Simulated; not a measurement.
In doubt: masses and optical values from hybrid runs of this build are listed as unsure (in some of the runs), which bears on the screening that GW takes from such a start.

The crystal is PtSe2 (1T monolayer).

The cell holds 3 atoms: 1 Pt and 2 Se. Cell: a = 3.750 Å, b = 3.750 Å, c = 28.400 Å, α = 90.0°, β = 90.0°, γ = 120.0°. Vacuum lies along c.

```xyz
3
Lattice="3.7505 0.0000 0.0000 -1.8752 3.2480 0.0000 0.0000 0.0000 28.4000" Properties=species:S:1:pos:R:3
Pt    0.0000    0.0000   14.2000
Se    0.0000    2.1653   15.5054
Se    1.8752    1.0827   12.8946
```

The structure was relaxed with PBE. The runs that relaxed it are not among those shown. Spin-orbit coupling is left out unless a run names it. PAW set soft_2, made with PBE.

Gaps computed with an electronic-structure code without a self-energy: HSE06 1.97 eV, r2SCAN 1.60 eV and PBE0 2.59 eV.

**Question.** Estimate the G0W0@HSE06 gap with 6×6×1 mesh, 421 empty bands, screening to 66 eV, default PAW files.

About 2.88 eV: on its mesh the run moves the gap from 2.23 eV by +0.65 eV. Among the scalar-relativistic levels given, PBE0 is nearest (−0.29 eV). Bands and cutoff are finite, so the gap is not at the basis limit. The miss can reach some tenths of an eV and take either sign; the mesh is an error of its own. The mesh in the plane is coarse for a sheet; gap and any exciton binding can still move on denser ones. The runs have no spin polarisation. For a closed low-spin shell that is the natural state; where a d or f shell is open it is a constraint, and the gap is then not the crystal's own. With d states at the gap, one-shot GW leans hard on its start. The many-body steps are scalar-relativistic: spin-orbit coupling is not in them.

Measured cost of this study's runs, whether or not they are used above (PtSe2, 3 atoms), all on 1 × NVIDIA H100 80GB HBM3 (shared by up to 6 runs) with 3 threads of AMD EPYC 7R13 (Zen 3), shared host:

| run | level | k-mesh | cutoff | empty bands | screening cutoff | frequencies | wall time |
| --- | --- | --- | --- | --- | --- | --- | --- |
| SCF and bands | HSE06 | 6×6×1 | 420 eV | – | – | – | 38 s |
| SCF and bands | r2SCAN | 9×9×1 | 500 eV | – | – | – | 15 s |
| G0W0 | HSE06 | 6×6×1 | 420 eV | 421 | 66 eV | contour deformation | 89 s |
| SCF and bands | PBE0 | 6×6×1 | 420 eV | – | – | – | 31 s |

[Paths, hosts, dates, memory and timing lines, banners, echoed tables and standing remarks are left out of the program output.]

[Logs are printed without paths, hosts, clocks, repeated set-up lines and the standing remarks that a program may print on its own settings, such as how far it seeks lower states.]

[Runs of the session that timed out or met a known fault of the program may be left out.]

[Cells called generated may have been cut or substituted from an entry of the Crystallography Open Database or the Materials Project.]

[Hosts, paths, dates, database ids (printed as entryN), source tags and the programs' standing remarks are cut or masked in the printed files.]
